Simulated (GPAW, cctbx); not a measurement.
## How far are the atoms of MgCd3Se4 from free atoms?

Question: by how much does bonding change the structure factors of MgCd3Se4?

The cell is our own: ordered zincblende alloy in the eight-atom cube, 1 of 4 Cd sites given to Mg. All numbers below are calculated.

## 1. Relax the structure

The density hangs on the geometry, so cell and atoms are relaxed first, with the symmetry held. The cutoff is set higher than for the density because stress converges slowly with plane waves.

Settings: GPAW 26.7.0, PBE, 650 eV, 4×4×4 k-points, Fermi–Dirac width 0.02 eV, BFGS to 0.02 eV/Å.

```text
cell
1.0
     6.157500000    0.000000000    0.000000000
     0.000000000    6.157500000    0.000000000
     0.000000000    0.000000000    6.157500000
Mg Se Cd
1 4 3
Direct
0.000000000 0.000000000 0.000000000
0.250000000 0.250000000 0.250000000
0.250000000 0.750000000 0.750000000
0.750000000 0.250000000 0.750000000
0.750000000 0.750000000 0.250000000
0.000000000 0.500000000 0.500000000
0.500000000 0.000000000 0.500000000
0.500000000 0.500000000 0.000000000
```

```console
$ OMP_NUM_THREADS=1 mpirun -n 4 gpaw python run.py > gpaw.log
```

```text
BFGS:    0      -24.642045        0.384514
BFGS:    1      -24.650201        0.349230
BFGS:    2      -24.685258        0.052547
BFGS:    3      -24.685923        0.051060
BFGS:    4      -24.686044        0.048505
BFGS:    5      -24.687086        0.013068
cell  6.1406 6.1406 6.1406  90.00 90.00 90.00
volume 231.540 A^3, largest force 0.008 eV/A, largest stress 0.06 GPa
```

After 5 steps the volume has changed by -0.8 % and the energy by -0.045 eV; the largest stress left is 0.06 GPa. It took 3.6 min on 4 cores of Arm Neoverse N1 (shared host), peak memory 1.2 GiB.

Relaxed structure: P-43m (no. 215), a = 6.1406 Å, b = 6.1406 Å, c = 6.1406 Å, α = 90.00°, β = 90.00°, γ = 90.00°.

```
atom  mult.       x       y       z
 Cd1      3       0     1/2     1/2
 Se1      4  0.2451  0.2451  0.2451
 Mg1      1       0       0       0
```

## 2. The all-electron density

X-rays see the whole electron density, so the PAW density is rebuilt with its core regions. Subtracting spherical free atoms from the same code cancels the cores and leaves the deformation density Δρ, the part due to bonding.

Settings: PBE, 600 eV, 4×4×4 k-points, Fermi–Dirac width 0.02 eV; primitive cell of 8 atoms.

```console
$ OMP_NUM_THREADS=1 mpirun -n 4 gpaw python run.py > gpaw.log
```

```text
|iter:   1|       0s |  -26.105212 | -0.16 |       |
|iter:   2|       4s |  -25.797030 | -1.72 | -1.14 |
|iter:   3|       8s |  -24.711069 | -1.05 | -1.19 |
...
|iter:   8|      27s |  -24.686056c| -6.06 | -3.71 |
|iter:   9|      30s |  -24.686056c| -6.90 | -4.56c|
|iter:  10|      33s |  -24.686056c| -7.53c| -5.30c|
```

```text
grid (70, 70, 70)  electrons 292.000  moved by bonding 1.808 e
deformation density beyond 0.5 A of the nuclei: max 0.115, min -0.071 e/A^3
atom        x       y       z   Voronoi charge  moment
Cd1    0.0000  0.5000  0.5000      0.327       0.00
Cd2    0.5000  0.0000  0.5000      0.327       0.00
Cd3    0.5000  0.5000  0.0000      0.327       0.00
Se4    0.2451  0.2451  0.2451     -0.324       0.00
Se5    0.2451  0.7549  0.7549     -0.324       0.00
Se6    0.7549  0.2451  0.7549     -0.324       0.00
Se7    0.7549  0.7549  0.2451     -0.324       0.00
Mg8    0.0000  0.0000  0.0000      0.316       0.00
mean inner potential of superposed free atoms 12.551 V
total magnetic moment 0.000 muB
```

Deformation density in a plane through the shortest contact of the Se atom at the origin, in 0.01 e/Å³ (clipped at ±99); x from -1.6 to 4.2 Å, y from 2.4 down to -2.4 Å:

```text
 -2   .   .  -1  -5  -3  -1  -1  -1  -1  -1  -1   0   0   0   0
 -7   1  10  -3  -4  -2  -1  -1  -1  -1  -1  -1  -1  -1   0   0
 -4  -6  -6  -2   1   1   0   0  -1  -2  -2  -2  -1  -1  -1  -1
 -1   0   3   7   6   3   2   1  -1  -3  -4  -4  -3  -2  -1  -1
  0   2   5   7   5   2   3   3   0  -4  -6  -5  -4  -3  -2  -1
  0   1   2   0   .  -2   6   8   3  -3   1   .  -1  -5  -3  -2
  0   0  -1   .   .   .   8  11   5  -1   .   .   .  -5  -4  -2
  0   1   1  -1   .  -2   6   8   3  -3   1   .   0  -4  -3  -2
  0   1   2   2  -1  -1   2   3   0  -3  -4  -1   0   1   0   0
  0   1   2   2   0   0   0   0  -1  -2   0   4   8   7   4   2
  0   0   0   0   0   0   0   0  -1   0   2   7  11   9   4   3
 -1  -1   0   0   0   0   0   0   0   0   1   3   3  -2  -1   3
 -1  -1  -1   0   0   0   0   0   0   0   0  -2   .   .   .   4
```

Atoms in or within 0.15 Å of the plane: Se (0.0, 0.0), Mg (2.6, 0.0) Å. Dots mark points within about 0.45 Å of a nucleus; large values next to them are atomic features.

Se gains most (-0.32 e) and Cd loses most (+0.33 e); Se is the most electronegative element, but the order of the others doesn't follow electronegativity. Such charges fall far short of formal ones, since overlapping free atoms already put density on their neighbours. Along the shortest contact from the Se atom at the map's origin, Se–Mg at 2.61 Å, Δρ is +0.08 e/Å³ at the midpoint and highest, +0.11, 0.97 Å from Se (points within 0.5 Å of a nucleus left out): a bond charge, the mark of covalency, pulled towards Se. At the midpoints of other shortest contacts it is +0.06 (Cd–Se, 2.68 Å) e/Å³. Point values carry grid noise of about 0.01 e/Å³. The run needed 10 iterations, 47 s.

## 3. Structure factors

The Fourier components of Δρ, added to those of the free atoms, give the static X-ray structure factors; the Mott–Bethe relation turns them into the Fourier components V of the potential that fast electrons feel.

```text
static structure factors of the conventional cell: F in electrons, V (Mott-Bethe) in volts
   h  k  l      d  |F| table  |F| free   |F| DFT   change   |V| free  |V| DFT  change %
   0  1  0  6.1406    30.879    30.888    30.819   -0.069     0.665    0.717      7.8
   0  1  1  4.3421    33.684    33.684    33.631   -0.054     0.815    0.835      2.5
   1  1  1  3.5453   180.952   181.025   181.318    0.293     6.425    6.349     -1.2
   0  2  0  3.0703    18.653    18.556    17.850   -0.706     0.318    0.450     41.4
   0  2  1  2.7462    34.444    34.418    34.430    0.012     0.865    0.863     -0.2
   1  2  1  2.5069    31.051    31.019    31.035    0.016     0.758    0.756     -0.3
   0  2  2  2.1710   222.313   222.147   221.961   -0.186     6.469    6.486      0.3
   1  2  2  2.0469    25.067    25.031    25.046    0.015     0.561    0.560     -0.2
   0  3  0  2.0469    37.560    37.523    37.548    0.025     0.922    0.920     -0.2
   0  3  1  1.9418    27.883    27.849    27.915    0.066     0.638    0.633     -0.8
   1  3  1  1.8515   148.278   148.085   147.799   -0.286     3.963    3.982      0.5
   2  2  2  1.7726    15.311    15.219    15.683    0.464     0.346    0.320     -7.5
   0  3  2  1.7031    17.340    17.328    17.367    0.040     0.347    0.345     -0.7
   1  3  2  1.6411    25.988    25.969    25.982    0.014     0.566    0.566     -0.1
```

The largest X-ray change is -0.71 e on 020, 3.8 % of |F|. For electrons V goes as (Z − F)/g², so a change of F counts against Z − F, which is small at low angle and wherever the atoms' terms cancel: |V| of 020 moves by +41.4 % (0.32 to 0.45 V) against -3.8 % in |F|. The last three rows still change by up to 0.46 e; the table stops while the angles are still low. The tabulated Hartree–Fock atoms differ from the free DFT atoms by up to 0.19 e, so the choice of reference atom matters too.

## 4. Answer

Bonding moves 1.81 e in the primitive cell of MgCd3Se4 and changes the structure factors of the conventional cell in the table above by at most 0.71 e (020, 3.8 %). The shortest bond, Se–Mg, has Δρ = +0.08 e/Å³ at its midpoint, a covalent bond charge. Limits: static density, frozen cores, no spin–orbit coupling.

[Outputs are excerpts: Python notices, other lines and further rows are left out; steps that failed or that the build refused (PBEsol, TPSS) are not shown.]

[Logs are printed without paths, hosts, clocks, repeated set-up lines and the standing remarks that a program may print on its own settings, such as how far it seeks lower states.]
